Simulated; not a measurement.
# Converging the field response of a CaSnO3 (001), CaO faces film

Which settings does the induced dipole of a CaSnO3 (001), CaO faces film need, and which can be cut?

Program: an electronic-structure code. Level of theory: plane-wave DFT, PBE, built-in PAW, in the first sound run; inputs show where later runs differ. Results are calculated unless marked as measured.

## (1) Set-up

The cell holds 12 atoms: 3 Ca, 7 O and 2 Sn. Its edges and angles: a = 3.950 Å, b = 3.950 Å, c = 25.900 Å, α = 90.0°, β = 90.0°, γ = 90.0°. It derives from CaSnO3 (perovskite CaSnO3). Vacuum lies along c.

## (2) Single point, setting first choice

The first choice: the default cutoff of 420 eV, a 8×8×1 mesh, 18 Å of vacuum, 0.1 V/Å and a tight threshold. Each later run changes one input against this one; other functionals and files bring their own cutoffs.

The input, input.yaml:

```yaml
crystal:
  lattice:
    - [3.95, 0.0, 0.0]
    - [0.0, 3.95, 0.0]
    - [0.0, 0.0, 25.9]
  atoms:
    - { symbol: Ca, position: [0.0, 0.0, 0.3474903475] }
    - { symbol: O, position: [0.5, 0.5, 0.3474903475] }
    - { symbol: Sn, position: [0.5, 0.5, 0.4237451737] }
    - { symbol: O, position: [0.0, 0.5, 0.4237451737] }
    - { symbol: O, position: [0.5, 0.0, 0.4237451737] }
    - { symbol: Ca, position: [0.0, 0.0, 0.5] }
    - { symbol: O, position: [0.5, 0.5, 0.5] }
    - { symbol: Sn, position: [0.5, 0.5, 0.5762548263] }
    - { symbol: O, position: [0.0, 0.5, 0.5762548263] }
    - { symbol: O, position: [0.5, 0.0, 0.5762548263] }
    - { symbol: Ca, position: [0.0, 0.0, 0.6525096525] }
    - { symbol: O, position: [0.5, 0.5, 0.6525096525] }
kpoints:
  mp_grid: { grid: [8, 8, 1] }
hamiltonian:
  xc: pbe
scf:
  occupations: { method: fixed }
  convergence: { dr2_threshold: 1.0e-10 }
efield:
  axis: 3
  dipole_correction: true
  ramp_position: 0.97
  ramp_width: 0.06
  amplitude: 0.1
output:
  write_potential: true
  write_density: true
  volumetric_format: npy
```

Started as:

```
$ dft run input.yaml --threads 4 --pin off --max-ram 6144MiB --backend cpu --events-out ev --progress --plain --runs-dir out
```

Numbers of over 12 decimals in the logs are rounded to 6 here.

Log:

```text
Engine: dft, aarch64-unknown-linux-gnu
Pseudopotentials: kind: paw
Pseudopotential: Ca, paw, valence charge 10, recommended cutoff 420 eV (normal), Ca.paw
Pseudopotential: O, paw, valence charge 6, recommended cutoff 420 eV (normal), O.paw
Pseudopotential: Sn, paw, valence charge 14, recommended cutoff 420 eV (normal), Sn.paw
Functional definition: PBE
  parameter kappa = 0.804
  parameter beta = 0.066725
  exchange = pbe_x(kappa = kappa, mu = beta*pi^2/3)
  correlation = pbe_c(beta = beta)
Crystal: 12 atoms, lattice volume = 404.105 Å³
Basis set: ecut = 420 eV, 7959 PW (Γ)
Bands: 62, of which v1, the nominal top of the filled ones, is band 50 counted from 1 (49 counted from 0)
Symmetry: 8 space group operations
k-points: 15 of 64
Non-local potential: Ca, projectors of the file, l = 0: 3, l = 1: 2, l = 2: 2
Non-local potential: O, projectors of the file, l = 0: 2, l = 1: 2, l = 2: 1
Non-local potential: Sn, projectors of the file, l = 0: 2, l = 1: 2, l = 2: 2, l = 3: 2
PAW form: soft (Blöchl's): semilocal exchange-correlation on the pseudo side does not see the compensation charge
PAW one-centre angular grid: Ca, 110 points (default); XC on 64 Gauss nodes
PAW one-centre angular grid: O, 110 points (default); XC on 64 Gauss nodes
PAW one-centre angular grid: Sn, 590 points (default); XC on 64 Gauss nodes
Initial density: superposition of atomic densities (neutral atoms: chi_scale 0, normalization atom, screened)
Initial wavefunctions: pseudopotential atomic-orbital guess
Functional: x = pbe(κ = 0.804, μ = 0.219515), c = pbe(β = 0.066725)
SCF iter   1: F=—  HF=-21490.764980 eV  |F-HF|=—  |Δ(HF+E_count)|=         —  Δρ=9.99e-2  dr2=4.59e1  ethr=3.10e-3  p=0.096 e·Å  D=4.32e-2 V/Å  ΔV_dip=-1.12 eV  dr2_dipole=1.90e-3  V_vac-E_F(+/−)=12.32/11.07 eV  ⟨swp⟩=6.0  Hψ=4066  notcnv=0  defer=143
efield: sawtooth ramp at fractional position 0.9700 (set: `efield.ramp_position`, or a place that a band, a saddle search or an elastic batch's reference lends), width 0.0600; the density the first Hamiltonian is built on has a dipole p = 0.096 e·Å; the dipole correction subtracts the counter field D = 4.32e-2 V/Å, which shifts the + side's vacuum level by -1.12 eV against the − side's; the planar-averaged density in the ramp window peaks in size at 1.1e-6 e/Å³
preconditioner: auto → Resta (q_TF=auto, 2.162 Å⁻¹)  ε∞=1.9  [insulator: Δε(μ)=5.039 eV  Ē_g=18.717 eV  n_scr=68 (ndim 8)  ℏωp=17.9 eV  f_vac=0.538  ε∞_Penn≈1.9  vacuum switching on, ρ_ref=2.5e-2 e/Å³]
SCF iter   2: F=—  HF=-21478.542289 eV  |F-HF|=—  |Δ(HF+E_count)|=    1.22e1  Δρ=5.35e-2  dr2=5.93e0  ethr=3.10e-3  p=0.068 e·Å  D=3.05e-2 V/Å  ΔV_dip=-0.79 eV  dr2_dipole=4.05e-4  V_vac-E_F(+/−)=5.28/3.70 eV  ⟨swp⟩=4.7  Hψ=2629  notcnv=0  defer=136  κ⁻¹=1.0e0(r=1)
SCF iter   3: F=—  HF=-21477.313481 eV  |F-HF|=—  |Δ(HF+E_count)|=    1.23e0  Δρ=1.60e-2  dr2=1.07e0  ethr=3.10e-3  p=0.078 e·Å  D=3.49e-2 V/Å  ΔV_dip=-0.90 eV  dr2_dipole=1.05e-4  V_vac-E_F(+/−)=5.40/3.94 eV  ⟨swp⟩=3.3  Hψ=1632  notcnv=0  defer=129  κ⁻¹=1.5e-2(r=2)
SCF iter   4: F=—  HF=-21477.147814 eV  |F-HF|=—  |Δ(HF+E_count)|=   1.66e-1  Δρ=9.49e-3  dr2=2.39e-1  ethr=1.07e-3  p=0.072 e·Å  D=3.22e-2 V/Å  ΔV_dip=-0.83 eV  dr2_dipole=7.58e-6  V_vac-E_F(+/−)=4.59/3.05 eV  ⟨swp⟩=3.2  Hψ=1336  notcnv=0  defer=141  κ⁻¹=5.9e-3(r=3)
SCF iter   5: F=—  HF=-21477.125022 eV  |F-HF|=—  |Δ(HF+E_count)|=   2.28e-2  Δρ=1.98e-3  dr2=2.56e-2  ethr=2.39e-4  p=0.071 e·Å  D=3.20e-2 V/Å  ΔV_dip=-0.83 eV  dr2_dipole=3.35e-5  V_vac-E_F(+/−)=3.70/2.16 eV  ⟨swp⟩=3.7  Hψ=1401  notcnv=0  defer=147  κ⁻¹=1.1e-4(r=4)
SCF iter   6: F=—  HF=-21477.120095 eV  |F-HF|=—  |Δ(HF+E_count)|=   4.93e-3  Δρ=6.95e-4  dr2=1.10e-3  ethr=2.56e-5  p=0.074 e·Å  D=3.33e-2 V/Å  ΔV_dip=-0.86 eV  dr2_dipole=3.64e-7  V_vac-E_F(+/−)=3.94/2.43 eV  ⟨swp⟩=3.0  Hψ=1280  notcnv=0  defer=150  κ⁻¹=7.7e-5(r=5)
SCF iter   7: F=—  HF=-21477.121031 eV  |F-HF|=—  |Δ(HF+E_count)|=   9.36e-4  Δρ=3.06e-4  dr2=2.29e-4  ethr=1.10e-6  p=0.074 e·Å  D=3.33e-2 V/Å  ΔV_dip=-0.86 eV  dr2_dipole=9.85e-9  V_vac-E_F(+/−)=3.93/2.43 eV  ⟨swp⟩=2.8  Hψ=1254  notcnv=0  defer=150  κ⁻¹=4.0e-6(r=6)
SCF iter   8: F=—  HF=-21477.121231 eV  |F-HF|=—  |Δ(HF+E_count)|=   2.00e-4  Δρ=1.21e-4  dr2=4.39e-5  ethr=2.29e-7  p=0.075 e·Å  D=3.34e-2 V/Å  ΔV_dip=-0.86 eV  dr2_dipole=4.17e-8  V_vac-E_F(+/−)=3.92/2.42 eV  ⟨swp⟩=2.0  Hψ=1255  notcnv=0  defer=150  κ⁻¹=1.2e-6(r=7)
SCF iter   9: F=—  HF=-21477.121270 eV  |F-HF|=—  |Δ(HF+E_count)|=   3.83e-5  Δρ=4.60e-5  dr2=1.51e-5  ethr=4.39e-8  p=0.075 e·Å  D=3.34e-2 V/Å  ΔV_dip=-0.86 eV  dr2_dipole=1.63e-8  V_vac-E_F(+/−)=3.92/2.42 eV  ⟨swp⟩=2.0  Hψ=1177  notcnv=0  defer=147  κ⁻¹=8.2e-8(r=8)
SCF iter  10: F=—  HF=-21477.121262 eV  |F-HF|=—  |Δ(HF+E_count)|=   7.44e-6  Δρ=8.82e-6  dr2=3.56e-7  ethr=1.51e-8  p=0.074 e·Å  D=3.33e-2 V/Å  ΔV_dip=-0.86 eV  dr2_dipole=4.42e-13  V_vac-E_F(+/−)=3.92/2.42 eV  ⟨swp⟩=2.0  Hψ=1122  notcnv=0  defer=144  κ⁻¹=4.5e-8(r=8)
SCF iter  11: F=—  HF=-21477.121502 eV  |F-HF|=—  |Δ(HF+E_count)|=   2.40e-4  Δρ=4.41e-6  dr2=5.07e-8  ethr=3.56e-10  p=0.074 e·Å  D=3.34e-2 V/Å  ΔV_dip=-0.86 eV  dr2_dipole=1.47e-11  V_vac-E_F(+/−)=3.92/2.41 eV  ⟨swp⟩=2.5  Hψ=1580  notcnv=0  defer=139  κ⁻¹=1.5e-7(r=8)
SCF iter  12: F=—  HF=-21477.121502 eV  |F-HF|=—  |Δ(HF+E_count)|=   2.80e-8  Δρ=1.79e-6  dr2=6.66e-9  ethr=5.07e-11  p=0.074 e·Å  D=3.34e-2 V/Å  ΔV_dip=-0.86 eV  dr2_dipole=1.49e-11  V_vac-E_F(+/−)=3.92/2.41 eV  ⟨swp⟩=2.0  Hψ=1261  notcnv=0  defer=139  κ⁻¹=4.6e-8(r=8)
SCF iter  13: F=—  HF=-21477.121502 eV  |F-HF|=—  |Δ(HF+E_count)|=   9.62e-9  Δρ=5.30e-7  dr2=7.34e-10  ethr=6.66e-12  p=0.074 e·Å  D=3.34e-2 V/Å  ΔV_dip=-0.86 eV  dr2_dipole=4.88e-12  V_vac-E_F(+/−)=3.92/2.41 eV  ⟨swp⟩=2.0  Hψ=1551  notcnv=0  defer=139  κ⁻¹=8.2e-8(r=8)
SCF iter  14: F=—  HF=-21477.121502 eV  |F-HF|=—  |Δ(HF+E_count)|=  8.11e-10  Δρ=2.12e-7  dr2=1.11e-10  ethr=1.00e-12  p=0.074 e·Å  D=3.34e-2 V/Å  ΔV_dip=-0.86 eV  dr2_dipole=6.67e-14  V_vac-E_F(+/−)=3.92/2.41 eV  ⟨swp⟩=25.6  Hψ=6052  notcnv=0  κ⁻¹=5.3e-7(r=8)
SCF iter  15: F=-21477.121502 eV  HF=-21477.121502 eV  |F-HF|=1.46e-10  |Δ(HF+E_count)|=  4.37e-11  Δρ=6.33e-8  dr2=1.12e-11  ethr=1.00e-12  p=0.074 e·Å  D=3.34e-2 V/Å  ΔV_dip=-0.86 eV  dr2_dipole=1.03e-14  V_vac-E_F(+/−)=3.92/2.41 eV  ⟨swp⟩=2.1  Hψ=1742  notcnv=0
SCF 1 converged in 15 iterations: F = -21477.121502 eV  dr2 = 1.12e-11
  greatest PAW one-centre occupation: 0.997 electrons in one spin orbital (limit 2), on the Sn atom at site 7 (counted from 0), in its partial waves of l = 2
WARN: The output density's exchange-correlation potential varies sharply where the density is thin. Do not read a vacuum level from v_tot or v_xc, or from such a field of the output density. On a cell that repeats whose density bears no net charge and no dipole along the vacuum's axis use v_es (v_loc + v_h of the components); under efield.dipole_correction with no amplitude use v_es + v_field, which holds any externa [...]
SCF converged after 15 iterations
Stability not checked: this state was not tested for a lower state beside it, because the mixer in use, unlike msr1, does not test its closes by its own steps (another_mixer; see scf.mixing.algorithm and scf.lower_state_search)
Free energy (F): -21477.121502 eV
Harris-Foulkes:  -21477.121502 eV  (|F-HF|=1.46e-10)
Internal energy: -21477.121502 eV  (E = F + TS)
E sigma→0 (E₀):  -21477.121502 eV
Fermi energy:    1.556726 eV
Dipole field:    D = 0.033350 V/Å  (p = 0.074479 e·Å, saw-weighted, corrected)
Work function:   not extracted (applied field tilts the vacuum); planar V_es + V_field profile in the machine report
Levels:          The Fermi level and band energies are counted from a zero that moves with the ramp; work functions are not
--- Per-component energies (eV) ---
  E_band       = -1179.987652
  E_kinetic    = 2447.073869
  E_local      = -109110.800174  (includes V_loc(G=0)·N_el)
  E_nonlocal   = 469.445694
  E_hartree    = 53787.520201
  E_xc         = -1692.275314
  E_vxc        = -1365.647974  (∫ρ·V_xc dr)
  E_paw        = -11981.284714  (= ΣΔE_a)
  E_vpaw       = -1195.111325  (= ΣTr[D̂ρ^β])
  E_aug_tail   = 0.016942  (compensation charges beyond the density's cutoff)
  E_efield     = -0.006206  (sawtooth field / dipole correction)
  E_vefield    = -0.004964  (∫n·V_field dr)
  E_ewald      = 44603.188201
  E_smearing   = -0.000000  (= −TS)
  E_closure    = -0.000000  (closes the sum)
  Σ components = -21477.121502   (vs F -21477.121502, Δ=0.00e0)
--- Band table (eV; the first three rows and the last of 15) ---
  k-point 0: bands = [... 46 lower, 0.7181, 0.7181, 0.8920, 0.8920, 3.2044, 3.6350, 4.4993, 5.3046, ... 8 higher]
  k-point 1: bands = [... 46 lower, 0.6692, 0.7297, 0.8422, 0.9299, 3.4022, 3.8243, 4.6732, 5.5495, ... 8 higher]
  k-point 2: bands = [... 46 lower, 0.5572, 0.7289, 0.9397, 1.1207, 3.8543, 4.2796, 5.1423, 5.8045, ... 8 higher]
  k-point 14: bands = [... 46 lower, 1.3836, 1.3836, 1.4516, 1.5567, 5.7226, 5.7226, 5.9623, 5.9623, ... 8 higher]
```

Run time: 15 s. Hardware: 4 threads of Arm Neoverse V2, shared host; peak memory 1 GiB.

This step gave:

| Quantity | Value |
| --- | --- |
| gap on the k-mesh | 1.648 eV |
| dipole along the normal | 0.07448 e·Å |
| equivalent conductor thickness p/(ε₀AE) | 8.638 Å |

Running mean over 3.95 Å of the planar mean, with the applied field; the ramp of the sawtooth is left out. The electron's electrostatic potential energy less the highest filled level by z:

```tsv
z (Å)	electron's electrostatic potential energy less the highest filled level (eV)
3.5	2.69
4.0	2.74
4.5	2.78
5.0	2.82
5.5	2.84
6.0	2.79
6.5	2.43
7.0	1.21
7.5	-0.0822
8.0	-0.580
8.5	-1.09
9.0	-2.11
9.5	-3.12
10.0	-3.54
10.5	-3.58
11.0	-3.55
11.5	-3.52
12.0	-3.51
12.5	-3.50
13.0	-3.49
13.5	-3.47
14.0	-3.46
14.5	-3.45
15.0	-3.46
15.5	-3.47
16.0	-3.36
16.5	-2.79
17.0	-1.70
17.5	-0.723
18.0	-0.243
18.5	0.448
19.0	1.90
19.5	3.03
20.0	3.37
20.5	3.49
21.0	3.56
21.5	3.62
22.0	3.67
22.5	3.72
```

The dipole corresponds to a conductor 8.638 Å thick.

## (3) Single point, box 25.9 Å

Changes to input.yaml since step 2:

```diff
@@ -31,2 +31,4 @@
   amplitude: 0.1
+basis:
+  ecutwfc: "250 eV"
 output:
```

Log:

```text
Warning: basis.ecutwfc = 250 eV is below the records' recommended 420 eV, and the density's cutoff is lower with it unless basis.ecutrho_ratio is high enough to keep the records' density cutoff: compare with a run at a higher cutoff
[...]
k-point 0: bands = [... 46 lower, 0.7481, 0.7481, 0.9216, 0.9216, 3.1258, 3.5635, 4.2392, 5.1591, ... 8 higher]
  k-point 1: bands = [... 46 lower, 0.6918, 0.7260, 0.8653, 0.9368, 3.3337, 3.7598, 4.4107, 5.4159, ... 8 higher]
  k-point 2: bands = [... 46 lower, 0.5891, 0.7554, 0.9166, 1.0763, 3.7967, 4.2280, 4.8812, 5.8551, ... 8 higher]
  k-point 14: bands = [... 46 lower, 1.3082, 1.3082, 1.3871, 1.4826, 5.7479, 5.7479, 5.9866, 5.9866, ... 8 higher]
[key lines of the parts left out:]
SCF converged after 14 iterations
Free energy (F): -21462.907251 eV
Fermi energy:    1.482637 eV
Dipole field:    D = 0.033451 V/Å  (p = 0.074703 e·Å, saw-weighted, corrected)
```

The job ended after 6.4 s (4 threads; peak memory 0.62 GiB; 25 s of CPU time).

The dipole corresponds to a conductor 8.664 Å thick, +0.30 % from the first choice, at 0.43 times its CPU time.

## (4) Single point, box 25.9 Å (run 2)

Changes to input.yaml since step 3:

```diff
@@ -32,3 +32,3 @@
 basis:
-  ecutwfc: "250 eV"
+  ecutwfc: "330 eV"
 output:
```

Log:

```text
[...]
Crystal: 12 atoms, lattice volume = 404.105 Å³
Basis set: ecut = 330 eV, 5465 PW (Γ)
Bands: 62, of which v1, the nominal top of the filled ones, is band 50 counted from 1 (49 counted from 0)
Symmetry: 8 space group operations
k-points: 15 of 64
[...]
k-point 0: bands = [... 46 lower, 0.7270, 0.7270, 0.8996, 0.8996, 3.1933, 3.6259, 4.4316, 5.2755, ... 8 higher]
  k-point 1: bands = [... 46 lower, 0.6732, 0.7314, 0.8455, 0.9356, 3.3920, 3.8156, 4.6039, 5.5296, ... 8 higher]
  k-point 2: bands = [... 46 lower, 0.5587, 0.7299, 0.9429, 1.1233, 3.8448, 4.2717, 5.0718, 5.8034, ... 8 higher]
  k-point 14: bands = [... 46 lower, 1.3832, 1.3832, 1.4491, 1.5560, 5.7204, 5.7204, 5.9602, 5.9602, ... 8 higher]
[key lines of the parts left out:]
SCF converged after 14 iterations
Free energy (F): -21475.817184 eV
Fermi energy:    1.555976 eV
Dipole field:    D = 0.033386 V/Å  (p = 0.074558 e·Å, saw-weighted, corrected)
```

Elapsed: 9.1 s, on 4 threads; peak memory 0.79 GiB; 36 s of CPU time.

The dipole corresponds to a conductor 8.647 Å thick, +0.11 % from the first choice, at 0.61 times its CPU time.

## (5) Single point, box 25.9 Å (run 3)

Changes to input.yaml since step 4:

```diff
@@ -32,3 +32,3 @@
 basis:
-  ecutwfc: "330 eV"
+  ecutwfc: "600 eV"
 output:
```

Log:

```text
[...]
Crystal: 12 atoms, lattice volume = 404.105 Å³
Basis set: ecut = 600 eV, 13439 PW (Γ)
Bands: 62, of which v1, the nominal top of the filled ones, is band 50 counted from 1 (49 counted from 0)
Symmetry: 8 space group operations
k-points: 15 of 64
[...]
k-point 0: bands = [... 46 lower, 0.7179, 0.7179, 0.8919, 0.8919, 3.2045, 3.6352, 4.5143, 5.3098, ... 8 higher]
  k-point 1: bands = [... 46 lower, 0.6690, 0.7295, 0.8420, 0.9296, 3.4023, 3.8244, 4.6891, 5.5526, ... 8 higher]
  k-point 2: bands = [... 46 lower, 0.5569, 0.7286, 0.9396, 1.1206, 3.8544, 4.2798, 5.1591, 5.8046, ... 8 higher]
  k-point 14: bands = [... 46 lower, 1.3838, 1.3838, 1.4517, 1.5568, 5.7226, 5.7226, 5.9622, 5.9622, ... 8 higher]
[key lines of the parts left out:]
SCF converged after 15 iterations
Free energy (F): -21477.178117 eV
Fermi energy:    1.556834 eV
Dipole field:    D = 0.033351 V/Å  (p = 0.074480 e·Å, saw-weighted, corrected)
```

The job ended after 23 s (4 threads; peak memory 1.6 GiB; 92 s of CPU time).

The dipole corresponds to a conductor 8.638 Å thick, +0.00 % from the first choice, at 1.6 times its CPU time.

## (6) Run, box 25.9 Å

Changes to input.yaml since step 5:

```diff
@@ -19,3 +19,3 @@
 kpoints:
-  mp_grid: { grid: [8, 8, 1] }
+  mp_grid: { grid: [1, 1, 1] }
 hamiltonian:
@@ -31,4 +31,2 @@
   amplitude: 0.1
-basis:
-  ecutwfc: "600 eV"
 output:
```

Log:

```text
[...]
Crystal: 12 atoms, lattice volume = 404.105 Å³
Basis set: ecut = 420 eV, 7959 PW (Γ)
Bands: 62, of which v1, the nominal top of the filled ones, is band 50 counted from 1 (49 counted from 0)
Symmetry: 8 space group operations
k-points: 1
[...]
Internal energy: -21474.494682 eV  (E = F + TS)
E sigma→0 (E₀):  -21474.494682 eV
Fermi energy:    1.325436 eV
Dipole field:    D = 0.039312 V/Å  (p = 0.087793 e·Å, saw-weighted, corrected)
Work function:   not extracted (applied field tilts the vacuum); planar V_es + V_field profile in the machine report
[...]
--- Band table (eV) ---
  k-point 0: bands = [... 46 lower, 1.2123, 1.2123, 1.3254, 1.3254, 3.1213, 3.4571, 4.5831, 5.1645, ... 8 higher]
[key lines of the parts left out:]
SCF converged after 15 iterations
Free energy (F): -21474.494682 eV
```

The job ended after 1.1 s (4 threads; peak memory 0.4 GiB; 3.6 s of CPU time).

The dipole corresponds to a conductor 10.182 Å thick, +17.88 % from the first choice, at 0.062 times its CPU time.

## (7) Single point, box 25.9 Å (run 4)

Changes to input.yaml since step 6:

```diff
@@ -19,3 +19,3 @@
 kpoints:
-  mp_grid: { grid: [1, 1, 1] }
+  mp_grid: { grid: [2, 2, 1] }
 hamiltonian:
```

Log:

```text
[...]
Crystal: 12 atoms, lattice volume = 404.105 Å³
Basis set: ecut = 420 eV, 7959 PW (Γ)
Bands: 62, of which v1, the nominal top of the filled ones, is band 50 counted from 1 (49 counted from 0)
Symmetry: 8 space group operations
k-points: 3 of 4
[...]
Work function:   not extracted (applied field tilts the vacuum); planar V_es + V_field profile in the machine report
[...]
--- Band table (eV) ---
  k-point 0: bands = [... 46 lower, 0.8049, 0.8049, 0.9701, 0.9701, 3.2165, 3.6416, 4.4906, 5.3349, ... 8 higher]
  k-point 1: bands = [... 46 lower, 0.7870, 0.9072, 1.2251, 1.4293, 4.9394, 5.2778, 5.4375, 5.7475, ... 8 higher]
  k-point 2: bands = [... 46 lower, 1.4449, 1.4449, 1.5117, 1.6118, 5.7384, 5.7384, 5.9706, 5.9706, ... 8 higher]
[key lines of the parts left out:]
SCF converged after 14 iterations
Free energy (F): -21476.954030 eV
Fermi energy:    1.611847 eV
Dipole field:    D = 0.033690 V/Å  (p = 0.075236 e·Å, saw-weighted, corrected)
```

Run time: 1.9 s. Hardware: 4 threads; peak memory 0.66 GiB; 7 s of CPU time.

The dipole corresponds to a conductor 8.726 Å thick, +1.02 % from the first choice, at 0.12 times its CPU time.

## (8) Single point, box 25.9 Å (run 5)

Changes to input.yaml since step 7:

```diff
@@ -19,3 +19,3 @@
 kpoints:
-  mp_grid: { grid: [2, 2, 1] }
+  mp_grid: { grid: [4, 4, 1] }
 hamiltonian:
```

Log:

```text
[...]
Crystal: 12 atoms, lattice volume = 404.105 Å³
Basis set: ecut = 420 eV, 7959 PW (Γ)
Bands: 62, of which v1, the nominal top of the filled ones, is band 50 counted from 1 (49 counted from 0)
Symmetry: 8 space group operations
k-points: 6 of 16
[...]
k-point 0: bands = [... 46 lower, 0.7201, 0.7201, 0.8940, 0.8940, 3.2046, 3.6354, 4.4988, 5.3055, ... 8 higher]
  k-point 1: bands = [... 46 lower, 0.5592, 0.7309, 0.9417, 1.1228, 3.8544, 4.2799, 5.1416, 5.8054, ... 8 higher]
  k-point 2: bands = [... 46 lower, 0.7215, 0.8466, 1.1616, 1.3721, 4.9306, 5.2781, 5.4247, 5.7422, ... 8 higher]
  k-point 5: bands = [... 46 lower, 1.3857, 1.3857, 1.4538, 1.5589, 5.7234, 5.7234, 5.9631, 5.9631, ... 8 higher]
[key lines of the parts left out:]
SCF converged after 15 iterations
Free energy (F): -21477.119668 eV
Fermi energy:    1.558888 eV
Dipole field:    D = 0.033342 V/Å  (p = 0.074460 e·Å, saw-weighted, corrected)
```

Wall time 5.3 s (4 threads); peak memory 0.77 GiB.

The dipole corresponds to a conductor 8.636 Å thick, -0.03 % from the first choice, at 0.35 times its CPU time.

## (9) Single point, box 25.9 Å (run 6)

Changes to input.yaml since step 8:

```diff
@@ -19,3 +19,3 @@
 kpoints:
-  mp_grid: { grid: [4, 4, 1] }
+  mp_grid: { grid: [16, 16, 1] }
 hamiltonian:
```

Log:

```text
[...]
Crystal: 12 atoms, lattice volume = 404.105 Å³
Basis set: ecut = 420 eV, 7959 PW (Γ)
Bands: 62, of which v1, the nominal top of the filled ones, is band 50 counted from 1 (49 counted from 0)
Symmetry: 8 space group operations
k-points: 45 of 256
[...]
k-point 0: bands = [... 46 lower, 0.7181, 0.7181, 0.8920, 0.8920, 3.2043, 3.6350, 4.4993, 5.3045, ... 8 higher]
  k-point 1: bands = [... 46 lower, 0.7053, 0.7166, 0.8789, 0.8900, 3.2586, 3.6847, 4.5439, 5.3717, ... 8 higher]
  k-point 2: bands = [... 46 lower, 0.6692, 0.7297, 0.8422, 0.9299, 3.4022, 3.8243, 4.6732, 5.5494, ... 8 higher]
  k-point 44: bands = [... 46 lower, 1.3836, 1.3836, 1.4516, 1.5567, 5.7226, 5.7226, 5.9623, 5.9623, ... 8 higher]
[key lines of the parts left out:]
SCF converged after 15 iterations
Free energy (F): -21477.121309 eV
Fermi energy:    1.556708 eV
Dipole field:    D = 0.033351 V/Å  (p = 0.074480 e·Å, saw-weighted, corrected)
```

Wall time 47 s (4 threads); peak memory 1.5 GiB; 3.1 min of CPU time.

The dipole corresponds to a conductor 8.638 Å thick, +0.00 % from the first choice, at 3.2 times its CPU time.

[end of part 1 of 3]

[Logs are printed without paths, hosts, clocks, repeated set-up lines and the standing remarks that a program may print on its own settings, such as how far it seeks lower states.]

[Hosts, paths, dates, database ids (printed as entryN), source tags and the programs' standing remarks are cut or masked in the printed files.]

[Maps of the electrostatic potential energy from the program leave out the sawtooth potential of an applied field or a dipole correction, so their vacuum need not be flat; planar profiles and work functions include it.]
